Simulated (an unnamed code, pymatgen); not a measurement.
**MoPbS2N: diffraction from a script**

Aim: the powder lines of MoPbS2N, from the structure by a short script. The structure is made up (other elements in a known structure type) and was relaxed with DFT (r2SCAN) in that symmetry; it need not be stable.

Library: pymatgen 2026.9.24; kinematic powder X-ray diffraction, neutral independent atoms without anomalous dispersion, Lorentz-polarisation factor of an unpolarised beam without monochromator.

## Run 1: Co Kα (mean) X-rays, λ = 1.79026 Å

File sample.cif:

```cif
data_sample
_cell_length_a 4.91575
_cell_length_b 4.91575
_cell_length_c 3.81951
_cell_angle_alpha 90.0000
_cell_angle_beta 90.0000
_cell_angle_gamma 90.0000
_space_group_name_H-M_alt 'P4/mmm'
_space_group_IT_number 123
loop_
_space_group_symop_operation_xyz
  'x,y,z'
  '-x,-y,-z'
  '-y,x,z'
  'y,-x,-z'
  '-x,-y,z'
  'x,y,-z'
  'y,-x,z'
  '-y,x,-z'
  'x,-y,-z'
  '-x,y,z'
  '-y,-x,-z'
  'y,x,z'
  '-x,y,-z'
  'x,-y,z'
  'y,x,-z'
  '-y,-x,z'
loop_
_atom_site_label
_atom_site_type_symbol
_atom_site_fract_x
_atom_site_fract_y
_atom_site_fract_z
_atom_site_occupancy
  Pb1 Pb 0.000000 0.000000 0.000000 1
  Mo1 Mo 0.500000 0.500000 0.500000 1
  S1 S 0.500000 0.000000 0.500000 1
  N1 N 0.500000 0.500000 0.000000 1
```

run.py:

```python
from pymatgen.analysis.diffraction.xrd import XRDCalculator
from pymatgen.core import Structure

s = Structure.from_file("sample.cif")
print(s.composition.formula, "|", len(s), "sites | density %.3f g/cm^3" % s.density)
calc = XRDCalculator(wavelength="CoKa", debye_waller_factors={"Pb": 0.9, "Mo": 1.01, "S": 1.13, "N": 1.68})
pat = calc.get_pattern(s, two_theta_range=(10, 80))
print("two_theta,d_spacing,intensity,reflections")
for tt, d, i, hkls in zip(pat.x, pat.d_hkls, pat.y, pat.hkls):
    if i < 1:
        continue
    print(f"{tt:.3f},{d:.4f},{i:.2f}," + " ".join("(" + " ".join(map(str, h["hkl"])) + ")x%d" % h["multiplicity"] for h in hkls))
```

```console
$ python run.py
```

```text
Mo1 Pb1 S2 N1 | 5 sites | density 6.860 g/cm^3
two_theta,d_spacing,intensity,reflections
20.984,4.9158,15.29,(1 0 0)x4
27.107,3.8195,1.27,(0 0 1)x2
29.846,3.4760,54.02,(1 1 0)x4
34.529,3.0161,100.00,(1 0 1)x8
40.754,2.5708,26.23,(1 1 1)x8
42.715,2.4579,47.95,(2 0 0)x4
48.055,2.1984,4.42,(2 1 0)x8
51.326,2.0669,1.37,(2 0 1)x8
55.902,1.9098,10.30,(0 0 2)x2
56.043,1.9053,49.38,(2 1 1)x16
60.377,1.7801,2.38,(1 0 2)x8
62.000,1.7380,14.70,(2 2 0)x4
64.661,1.6738,11.83,(1 1 2)x8
70.316,1.5545,9.12,(3 1 0)x8
72.822,1.5080,17.60,(2 0 2)x8
72.944,1.5059,10.96,(3 0 1)x8
76.760,1.4417,2.47,(2 1 2)x16
76.880,1.4398,7.30,(3 1 1)x16
```

Run time: 1.5 s on 4 threads of Arm Neoverse V1, with other jobs on the host, peak memory 0.17 GiB.

18 lines are printed; the strongest is 101 at 34.53° (d = 3.016 Å).

**Reading.** The cell of run 1 is tetragonal, P4/mmm. In the true structure no condition holds for general hkl: the lattice is primitive. The space group sets no further condition on zones or rows. Absences alone leave P4, P-4, P4/m, P422, P4mm, P-42m, P-4m2 and P4/mmm; intensities must choose among them.

[Logs are printed without paths, hosts, clocks, repeated set-up lines and the standing remarks that a program may print on its own settings, such as how far it seeks lower states.]

[A formula made up here can match a known compound.]
